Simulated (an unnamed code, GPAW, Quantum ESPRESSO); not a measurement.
# Cs3NaMg4F12 (Cs on 75 % of the Na sites, one arrangement): unfolded bands, part 2 of 8

Wanted: the spectral function A(k,E) of Cs3NaMg4F12 (Cs on 75 % of the Na sites, one arrangement) along the parent's path. Spin–orbit coupling is left out of the bands unless a step names it.

unnamed code, Quantum ESPRESSO 7.5 and GPAW 26.7.0; DFT, PBEsol, plane-wave PAW, default files, scalar-relativistic (the session's first sound run).

So far: Set-up; Relaxation.

The structure was built from a prototype and need not be the compound's stable phase.

## (3) Unfolding onto the small cell

The supercell folds the bands of 4 small cells together. Projecting each state on the small cell's wave vectors undoes that and gives the initial-state part of what angle-resolved photoemission maps, without matrix elements.

The input, input.yaml:

```yaml
crystal:
  lattice:
    - [4.2146235, -4.2146235, -4.2146235]
    - [-4.2146235, 4.2146235, -4.2146235]
    - [4.2146235, 4.2146235, 4.2146235]
  atoms:
    - { symbol: Mg, position: [0.5, 0.5, 0.5] }
    - { symbol: Mg, position: [0.0, 0.0, 0.5] }
    - { symbol: Mg, position: [0.0, 0.5, 0.0] }
    - { symbol: Mg, position: [0.5, 0.0, 0.0] }
    - { symbol: Cs, position: [0.5, 0.5, 0.0] }
    - { symbol: Cs, position: [0.0, 0.0, 0.0] }
    - { symbol: Cs, position: [0.0, 0.5, 0.5] }
    - { symbol: Na, position: [0.5, 0.0, 0.5] }
    - { symbol: F, position: [0.255024996, 0.5100499919, 0.255024996] }
    - { symbol: F, position: [0.744975004, 0.0, 0.255024996] }
    - { symbol: F, position: [0.744975004, 0.4899500081, 0.744975004] }
    - { symbol: F, position: [0.255024996, 0.0, 0.744975004] }
    - { symbol: F, position: [0.5, 0.244975004, 0.255024996] }
    - { symbol: F, position: [0.0100499919, 0.755024996, 0.255024996] }
    - { symbol: F, position: [-0.0100499919, 0.244975004, 0.744975004] }
    - { symbol: F, position: [0.5, 0.755024996, 0.744975004] }
    - { symbol: F, position: [0.744975004, 0.755024996, 0.5] }
    - { symbol: F, position: [0.255024996, 0.244975004, 0.5] }
    - { symbol: F, position: [0.255024996, 0.755024996, 0.0100499919] }
    - { symbol: F, position: [0.744975004, 0.244975004, -0.0100499919] }
kpoints:
  mp_grid: { grid: [4, 4, 4] }
scf:
  occupations: { method: fermi_dirac, width: 0.02 }
  n_extra_bands: 16
hamiltonian:
  xc: pbesol
  pseudopotentials: { kind: paw }
output:
  forces: true
  stress: true
  dos:
    projected:
      site_lists:
        Mg1: [0, 1, 2, 3]
        Cs5: [4, 5, 6]
        Na8: [7]
        F9: [8, 9, 10, 11, 12, 13, 14, 15, 16, 17, 18, 19]
    de: 0.05
    e_range: [-30, 12]
    method: { smearing: { sigma: 0.1, scheme: gaussian } }
  eigenstates:
    kpoints:
      - [0.0, 0.0, 0.0]
      - [-0.08333333, 0.08333333, 0.08333333]
      - [-0.16666667, 0.16666667, 0.16666667]
      - [-0.25, 0.25, 0.25]
      - [-0.33333333, 0.33333333, 0.33333333]
      - [-0.41666667, 0.41666667, 0.41666667]
      # [... 32 more points ...]
      - [-0.16666667, -0.16666667, 0.16666667]
      - [-0.08333333, -0.08333333, 0.08333333]
    e_range: [-7.0, 6.0]
    unfold: { supercell_matrix: [[1, -1, -1], [-1, 1, -1], [1, 1, 1]] }
```

Launch:

```console
$ dft run input.yaml --threads 4 --pin off --max-ram 22528MiB --backend cpu --events-out ev --progress --plain --runs-dir out
```

Numbers of over 12 decimals in the logs are rounded to 6 here.

Log:

```text
[...]
Crystal: 20 atoms, lattice volume = 299.458 Å³
Basis set: ecut = 420 eV, 5895 PW (Γ), exchange–correlation on 100×100×100 points (8 copies of the dense FFT grid, shifted against one another)
Bands: 96, of which v1, the nominal top of the filled ones, is band 80 counted from 1 (79 counted from 0)
Symmetry: 48 space group operations
[...]
k-points: 8 of 64
[...]
SCF iter   1: F=—  HF=-35516.831140 eV  |F-HF|=—  |Δ(HF+E_count)|=         —  Δρ=1.27e-2  dr2=3.03e-1  ethr=1.77e-3  ⟨swp⟩=6.5  Hψ=3340  notcnv=0  defer=26
[...]
SCF iter   7: F=-35516.743044 eV  HF=-35516.743044 eV  |F-HF|=6.29e-9  |Δ(HF+E_count)|=   2.75e-8  Δρ=2.11e-6  dr2=2.15e-8  ethr=6.25e-11  ⟨swp⟩=11.2  Hψ=3388  notcnv=0
SCF 1 converged in 7 iterations: F = -35516.743044 eV  dr2 = 2.15e-8
[...]
NSCF: frozen V_eff on 40 k-points
SCF converged after 7 iterations
Free energy (F): -35516.743044 eV
[...]
Internal energy: -35516.743044 eV  (E = F + TS)
E sigma→0 (E₀):  -35516.743044 eV
Fermi energy:    5.818042 eV
[...]
--- Forces (eV/Å), atoms counted from 1 ---
  atom   1  Mg     0.00000000     0.00000000    -0.00000000
  atom   2  Mg     0.00000000     0.00000000     0.00000000
  atom   3  Mg     0.00000000    -0.00000000     0.00000000
  atom   4  Mg     0.00000000    -0.00000000    -0.00000000
  atom   5  Cs    -0.00000000    -0.00000000     0.00000000
  atom   6  Cs    -0.00000000    -0.00000000    -0.00000000
  atom   7  Cs    -0.00000000    -0.00000000     0.00000000
  atom   8  Na     0.00000000     0.00000000    -0.00000000
  atom   9  F      0.00000000    -0.00040259     0.00040259
  atom  10  F     -0.00000000    -0.00040259    -0.00040259
  atom  11  F     -0.00000000     0.00040259    -0.00040259
  atom  12  F     -0.00000000     0.00040259     0.00040259
  atom  13  F     -0.00040259    -0.00000000    -0.00040259
  atom  14  F     -0.00040259    -0.00000000     0.00040259
  atom  15  F      0.00040259     0.00000000    -0.00040259
  atom  16  F      0.00040259     0.00000000     0.00040259
  atom  17  F      0.00040259    -0.00040259     0.00000000
  atom  18  F     -0.00040259     0.00040259     0.00000000
  atom  19  F     -0.00040259    -0.00040259    -0.00000000
  atom  20  F      0.00040259     0.00040259     0.00000000
  max |Σ_I F_I| component: 3.70e-19 eV/Å
--- Stress (GPa, compression-positive) ---
       -4.192450      -0.000000      -0.000000
       -0.000000      -4.192450      -0.000000
        0.000000       0.000000      -4.192450
  P = ⅓ Tr σ = -4.1924 GPa (-41.924 kbar)
--- Band table (eV; the first three rows and the last of 8) ---
  k-point 0: bands = [... 76 lower, 2.5378, 2.6573, 2.6573, 2.6573, 8.9019, 11.5050, 11.5050, 11.9166, ... 12 higher]
  k-point 1: bands = [... 76 lower, 2.5132, 2.5630, 2.5724, 2.6711, 9.4168, 11.5947, 11.7428, 11.7774, ... 12 higher]
  k-point 2: bands = [... 76 lower, 2.3784, 2.4086, 2.4975, 2.6789, 10.3342, 10.7922, 11.6254, 12.0165, ... 12 higher]
  k-point 7: bands = [... 76 lower, 2.4232, 2.5333, 2.5333, 2.5333, 10.6507, 11.7463, 11.7463, 11.7463, ... 12 higher]
```

Run time: 22 s. Hardware: 4 threads of Arm Neoverse V1, shared host; peak memory 1.3 GiB; 87 s of CPU time.

Numbers from this step:

```yaml
pressure: -4.192 GPa
gap_on_the_k_mesh: 6.223 eV
zero_of_energy: valence-band maximum
share_of_occupied_states_in_no_projected_shell: 0.0064 of the occupied states in the window
```

A(k,E), total over k along the path and E. Zero: valence-band maximum.

Ten even steps from '0' (0.01 eV⁻¹) to '9' (4.70 eV⁻¹), each cell a mean:
```
210100000100121010011000011000
000000000010000000000000000000
001000000001000100000000000000
010000000001001000000000000000
110000000000111000000000000000
000000000000000000000000000000
000000000000000000000000000000
000000000000000000000000000000
000000000000000000000000000000
000000000000000000000000000000
000000000000000000000000000000
000000000000000000000000000000
000000000000000000000000000000
000000000000000000000000000000
100000000000010000011000001000
653222344334565444576532256544
999999866789999889988999988975
456776788776545767777766777788
544445555554454564211356422355
345664322334434311000013530012
000112222221000121000012100012
000111112100000012212210112222
```
Columns: k along the path (Å⁻¹) from 0 to 5.64 (not evenly spaced); rows upwards: E (eV) from -3.56 to 8.84.

Peaks of A(k,E) at the labelled points: for each region the eleven nearest the zero at most, each over 6 % of that point's highest, and the highest may be left out; weight and spread sum the levels within three half widths or 0.3 eV, so near peaks share levels. Peaks of the spectral function:

| point | weight on | E (eV) | A (1/eV) | weight near the peak | rms spread of levels (eV) |
| --- | --- | --- | --- | --- | --- |
| Γ | total | -1.86 | 4.463 | 2.689 | 0.022 |
| Γ | total | -0.66 | 6.263 | 3.764 | 0.084 |
| Γ | total | -0.04 | 4.38 | 2.413 | 0.023 |
| Γ | total | 6.22 | 1.433 | 0.884 | 0 |
| X | total | -2.08 | 4.559 | 2.973 | 0.066 |
| X | total | -0.6 | 5.276 | 5.78 | 0.26 |
| X | total | 7.98 | 0.486 | 0.299 | 0 |
| M | total | -2.88 | 1.873 | 0.994 | 0 |
| M | total | -1.72 | 3.2 | 3.099 | 0.313 |
| M | total | -1 | 4.798 | 3.769 | 0.165 |
| M | total | -0.14 | 3.827 | 2.985 | 0.242 |
| R | total | -1.06 | 4.492 | 3.048 | 0.12 |
| R | total | -0.18 | 7.181 | 4.749 | 0.081 |

Edge weights, by row:

| state (among the solved points) | E (eV) | k1 | k2 | k3 | weight |
| --- | --- | --- | --- | --- | --- |
| valence top | 0 | 0.75 | 0.75 | 0 | 0.492 |
| valence top | 0 | 0.25 | 0.25 | 0 | 0.492 |
| conduction bottom | 6.223 | 0 | 0 | 0 | 0.884 |
| conduction bottom | 6.223 | 0.5 | 0 | 0.5 | 0.039 |
| conduction bottom | 6.223 | 0 | 0.5 | 0.5 | 0.039 |
| conduction bottom | 6.223 | 0.5 | 0.5 | 0 | 0.039 |

The DOS has structure finer than the step of the table below, so its rows give means over 2 eV, whole bins alone (the curve runs from -22.1 to 10.8 eV). Peaks (eV: height): total -20.3: 29.2, -19.3: 73.6, -16.7: 29.4, -0.3: 47.7; F 2p -2.7: 9.69, -1.2: 28.5, -0.7: 44.9; Cs 5p -4.1: 19.7, -3.8: 17.5; Cs 6p -1.8: 0.866, -0.1: 3.17; Mg 3s -19.5: 1.55, 8.5: 2.02, 9.2: 4.44, 9.8: 2.92.

* holds the states left over by the projection beside any projected weight of its own, shared among the starred shells. DOS against E, zero at the valence-band maximum; means over each step; 7 of 12 lines; values in states/eV/cell:

| E (eV) | total | F 2p | Cs 5p | Cs 6p | Mg 3s | Mg 3p* | Cs 6s |
| --- | --- | --- | --- | --- | --- | --- | --- |
| -20 | 15.0 | 0.00660 | 0.0202 | 0 | 0.281 | 0.00160 | 0.149 |
| -18 | 0.0242 | 1.6e-4 | 0 | 0 | 5.9e-5 | 0 | 4.5e-4 |
| -16 | 2.98 | 0.0204 | 3.4e-4 | 0 | 0.0119 | 0 | 0.0605 |
| -14 | 0 | 0 | 0 | 0 | 0 | 0 | 0 |
| -12 | 0 | 0 | 0 | 0 | 0 | 0 | 0 |
| -10 | 0 | 0 | 0 | 0 | 0 | 0 | 0 |
| -8 | 0 | 0 | 0 | 0 | 0 | 0 | 0 |
| -6 | 0 | 0 | 0 | 0 | 0 | 0 | 0 |
| -4 | 9.94 | 2.24 | 7.39 | 0 | 0.182 | 0.0197 | 0.0320 |
| -2 | 15.6 | 14.6 | 0.0121 | 0.412 | 0.239 | 0.168 | 0.0970 |
| 0 | 19.4 | 18.1 | 0 | 1.07 | 0.00503 | 0.134 | 0.0459 |
| 2 | 0 | 0 | 0 | 0 | 0 | 0 | 0 |
| 4 | 0 | 0 | 0 | 0 | 0 | 0 | 0 |
| 6 | 0.208 | 0.00805 | 0 | 0.00286 | 0.0463 | 0.00202 | 0.0727 |
| 8 | 2.50 | 0.196 | 0 | 0.0428 | 0.755 | 0.287 | 0.466 |

Simulated valence spectra by photon energy, shown to 13 eV, since a deeper line would dwarf them at some energies; the 100 % can be that line's tail at the edge; this run's widths, added to any smearing of the DOS itself: Gaussian 0.1 eV, Lorentzian 0.2 eV plus 0.03 an eV of depth. Intensity against binding energy, zero at the valence-band maximum; values in % of the maximum within 13 eV:

| binding energy (eV) | 21.2 eV | 150 eV | 400 eV | 1486.7 eV | 5950 eV |
| --- | --- | --- | --- | --- | --- |
| -1.0 | 1.85 | 2.17 | 2.29 | 0.768 | 0.343 |
| -0.5 | 4.13 | 5.05 | 5.19 | 1.44 | 0.478 |
| 0.0 | 31.3 | 40.1 | 40.2 | 9.00 | 1.56 |
| 0.5 | 77.5 | 99.8 | 99.8 | 21.6 | 3.04 |
| 1.0 | 52.7 | 67.6 | 67.9 | 15.2 | 2.53 |
| 1.5 | 44.5 | 56.7 | 57.2 | 13.2 | 2.56 |
| 2.0 | 29.5 | 36.6 | 37.2 | 9.35 | 2.45 |
| 2.5 | 16.5 | 18.5 | 19.8 | 7.19 | 3.46 |
| 3.0 | 16.5 | 14.8 | 17.2 | 9.81 | 6.70 |
| 3.5 | 32.2 | 7.58 | 16.4 | 30.3 | 29.4 |
| 4.0 | 94.6 | 11.2 | 39.3 | 94.9 | 94.9 |
| 4.5 | 65.7 | 8.44 | 27.7 | 65.4 | 65.4 |
| 5.0 | 10.9 | 1.83 | 5.03 | 10.7 | 10.6 |
| 5.5 | 3.77 | 0.876 | 2.03 | 3.76 | 3.62 |
| 6.0 | 2.00 | 0.597 | 1.26 | 2.06 | 1.93 |
| 6.5 | 1.27 | 0.463 | 0.935 | 1.37 | 1.25 |
| 7.0 | 0.885 | 0.386 | 0.767 | 1.03 | 0.910 |
| 7.5 | 0.657 | 0.338 | 0.673 | 0.845 | 0.724 |
| 8.0 | 0.509 | 0.306 | 0.621 | 0.738 | 0.615 |
| 8.5 | 0.408 | 0.287 | 0.594 | 0.678 | 0.551 |
| 9.0 | 0.334 | 0.276 | 0.587 | 0.650 | 0.518 |
| 9.5 | 0.280 | 0.271 | 0.595 | 0.646 | 0.506 |
| 10.0 | 0.238 | 0.272 | 0.617 | 0.660 | 0.512 |
| 10.5 | 0.205 | 0.279 | 0.652 | 0.692 | 0.534 |
| 11.0 | 0.178 | 0.292 | 0.702 | 0.744 | 0.574 |
| 11.5 | - | 0.311 | 0.768 | 0.816 | 0.634 |
| 12.0 | - | 0.337 | 0.855 | 0.915 | 0.719 |
| 12.5 | - | 0.372 | 0.968 | 1.05 | 0.838 |

Maxima picked by a test of local sharpness, so broad peaks and shoulders can be missing; peaks within 0.45 eV of a curve's cut are left out. Valence peaks, by row:

| photon energy (eV) | binding energy (eV) | height (% of the maximum within 13 eV) | main shell | its share (%) |
| --- | --- | --- | --- | --- |
| 21.2 | 4.161 | 100 | Cs 5p | 93.55 |
| 21.2 | 2.761 | 18 | F 2p | 79.06 |
| 21.2 | 1.211 | 51.74 | F 2p | 98.52 |
| 21.2 | 0.5109 | 77.67 | F 2p | 99.22 |
| 150 | 19.41 | 62.04 | F 2s | 91.34 |
| 150 | 16.76 | 5.95 | Cs 5s | 62.64 |
| 150 | 4.161 | 12.15 | F 2p | 68.38 |
| 150 | 2.711 | 18.99 | F 2p | 97.25 |
| 150 | 1.211 | 66.29 | F 2p | 99.6 |
| 150 | 0.5109 | 100 | F 2p | 99.82 |
| 400 | 19.41 | 185.1 | F 2s | 95.67 |
| 400 | 16.76 | 24.08 | Cs 5s | 74.86 |
| 400 | 4.161 | 41.71 | Cs 5p | 77.01 |
| 400 | 2.761 | 20.89 | F 2p | 87.77 |
| 400 | 1.211 | 66.65 | F 2p | 98.56 |
| 400 | 0.5109 | 100 | F 2p | 99.3 |
| 1487 | 19.41 | 171.2 | F 2s | 97.73 |
| 1487 | 16.76 | 48.92 | Cs 5s | 89.04 |
| 1487 | 4.161 | 100 | Cs 5p | 97 |
| 1487 | 0.5109 | 21.6 | F 2p | 94.03 |
| 5950 | 19.41 | 76.09 | F 2s | 96.32 |
| 5950 | 16.76 | 69.06 | Cs 5s | 96.54 |
| 5950 | 4.161 | 100 | Cs 5p | 99.18 |

The intensity has structure finer than the step of the table below, so its rows give means over 1 eV, whole bins alone (the curve runs from -22.1 to 1.46 eV). Peaks (eV: height): Mg L2,3 -19.6: 64.2, -2.9: 99.6; F K -0.6: 99.9.

Shapes are the site's partial DOS without matrix elements, which overweights lines from ligand s bands. Intensity against emission energy less the core level's binding energy, zero at the valence-band maximum; means over each step; values in % of the unpolarised maximum:

| emission energy less the core level's binding energy (eV) | Mg L2,3 | F K |
| --- | --- | --- |
| -21 | 7.58 | 0.0278 |
| -20 | 45.0 | 0.0413 |
| -19 | 34.8 | 0.0478 |
| -18 | 5.38 | 0.0496 |
| -17 | 3.87 | 0.101 |
| -16 | 1.96 | 0.0767 |
| -15 | 0.626 | 0.0546 |
| -14 | 0.380 | 0.0589 |
| -13 | 0.271 | 0.0684 |
| -12 | 0.211 | 0.0817 |
| -11 | 0.177 | 0.100 |
| -10 | 0.160 | 0.126 |
| -9 | 0.158 | 0.165 |
| -8 | 0.175 | 0.226 |
| -7 | 0.228 | 0.338 |
| -6 | 0.418 | 0.626 |
| -5 | 3.97 | 3.01 |
| -4 | 27.2 | 8.39 |
| -3 | 84.9 | 16.8 |
| -2 | 31.3 | 44.2 |
| -1 | 5.38 | 86.9 |
| 0 | 0.896 | 56.3 |

Sums over each group's atoms; left-over states aren't shared out by site. Site centres, by row:

| group | element | shell | occupied states | centre of occupied part (eV) | centre up to the window's top (eV) |
| --- | --- | --- | --- | --- | --- |
| Mg1 | Mg | 3s | 1.438 | -9.685 | 4.29 |
| Cs5 | Cs | 5s | 5.766 | -16.8 | -16.8 |
| Cs5 | Cs | 6s | 0.7687 | -11.01 | 4.419 |
| Cs5 | Cs | 5p | 14.86 | -4.154 | -4.154 |
| Cs5 | Cs | 6p | 2.973 | -0.7279 | -0.2902 |
| Na8 | Na | 3s | 0.2337 | -7.742 | 6.278 |
| Na8 | Na | 2p | 5.996 | -20.3 | -20.3 |
| F9 | F | 2s | 23.21 | -19.27 | -18.48 |
| F9 | F | 2p | 69.92 | -1.223 | -1.082 |

Shapes are the site's partial DOS without matrix elements, which overweights lines from ligand s bands. Emission peaks, by row:

| line | energy (eV) | height (%) |
| --- | --- | --- |
| Mg L2,3 | -19.61 | 64.41 |
| Mg L2,3 | -2.911 | 100 |
| F K | -0.6109 | 100 |

Recipe: projected DOS times atomic cross section and asymmetry factor (linear light, 30° from the polarisation), occupied states only, Fermi edge at 20 K, a Lorentzian width of 0.2 eV growing by 0.03 eV per eV of binding energy, and a resolution of 0.1 eV. Curves are cut 10 eV under the photon energy, above any shell that the free atom's threshold puts out of reach, or at the lower edge of the window: 11.2 eV at 21.2 eV, 22.2 eV at 150 eV, 22.2 eV at 400 eV, 22.2 eV at 1486.7 eV and 22.2 eV at 5950 eV. A star in tables and legends marks shells that hold the states left over by the projection (0.6 % of the filled ones), a stand-in for orbitals that the files don't project on. Matrix elements of the solid and inelastic losses aren't modelled, nor non-dipole terms, which matter above 3 keV.

How the area divides among the shells (%):

| shell | 21.2 eV | 150 eV | 400 eV | 1486.7 eV | 5950 eV |
| --- | --- | --- | --- | --- | --- |
| Cs 5s | 0.0 | 1.4 | 3.9 | 11.4 | 26.0 |
| Cs 5p | 42.3 | 1.3 | 6.8 | 24.9 | 37.9 |
| F 2s | 0.0 | 25.1 | 45.2 | 51.6 | 33.7 |
| F 2p | 57.5 | 60.7 | 34.7 | 8.6 | 1.2 |
| Na 2p | 0.0 | 11.3 | 8.9 | 2.8 | 0.4 |

Cross sections used, in Mb an electron:

| shell | 21.2 eV | 150 eV | 400 eV | 1486.7 eV | 5950 eV |
| --- | --- | --- | --- | --- | --- |
| Cs 5s | - | 0.039 | 0.010 | 0.0013 | 9.3e-5 |
| Cs 5p | 4.1 | 0.024 | 0.0084 | 0.0011 | 6.0e-5 |
| F 2s | - | 0.17 | 0.030 | 0.0014 | 3.0e-5 |
| F 2p | 2.0 | 0.16 | 0.0097 | 1.3e-4 | 6.9e-7 |
| Na 2p | - | 0.35 | 0.028 | 4.4e-4 | 2.9e-6 |

States with weight above 0.08 nearest the zero at Γ of the zone, within the window kept, -3.8 to 9.1 eV (levels that the program groups as degenerate share a row):

| E (eV) | weight, total |
| --- | --- |
| -3.62 | 0.43 |
| -1.86 | 2.62 |
| -0.68 | 0.72 |
| -0.66 | 2.91 |
| -0.02 | 2.34 |
| 6.22 | 0.88 |
| 8.83 | 1.71 |

States with weight above 0.08 nearest the zero at X of the zone, within the window kept, -3.8 to 9.1 eV (levels that the program groups as degenerate share a row):

| E (eV) | weight, total |
| --- | --- |
| -2.00 | 0.99 |
| -1.38 | 0.33 |
| -1.14 | 0.67 |
| -0.94 | 0.69 |
| -0.88 | 0.66 |
| -0.81 | 0.33 |
| -0.62 | 0.99 |
| -0.58 | 0.97 |
| -0.42 | 1.00 |
| -0.26 | 0.42 |

States with weight above 0.08 nearest the zero at M of the zone, within the window kept, -3.8 to 9.1 eV (levels that the program groups as degenerate share a row):

| E (eV) | weight, total |
| --- | --- |
| -1.72 | 0.67 |
| -1.69 | 0.66 |
| -1.16 | 0.99 |
| -1.01 | 1.00 |
| -0.95 | 0.99 |
| -0.68 | 0.76 |
| -0.18 | 0.33 |
| -0.15 | 0.65 |
| -0.14 | 1.00 |
| -0.02 | 0.22 |

States with weight above 0.08 nearest the zero at R of the zone, within the window kept, -3.8 to 9.1 eV (levels that the program groups as degenerate share a row):

| E (eV) | weight, total |
| --- | --- |
| -3.57 | 0.99 |
| -1.11 | 1.97 |
| -0.94 | 0.92 |
| -0.26 | 1.73 |
| -0.15 | 2.90 |
| 7.97 | 0.10 |
| 9.07 | 2.76 |

The largest force component on a free atom is 0.000 eV/Å, so the atoms are at rest for these settings too.

(Continued in part 3 of 8.)

[Logs are printed without paths, hosts, clocks, repeated set-up lines and the standing remarks that a program may print on its own settings, such as how far it seeks lower states.]

[Hosts, paths, dates, database ids (printed as entryN), source tags and the programs' standing remarks are cut or masked in the printed files.]

[Maps of the electrostatic potential energy from the unnamed code leave out the sawtooth potential of an applied field or a dipole correction, so their vacuum need not be flat; work functions include it.]
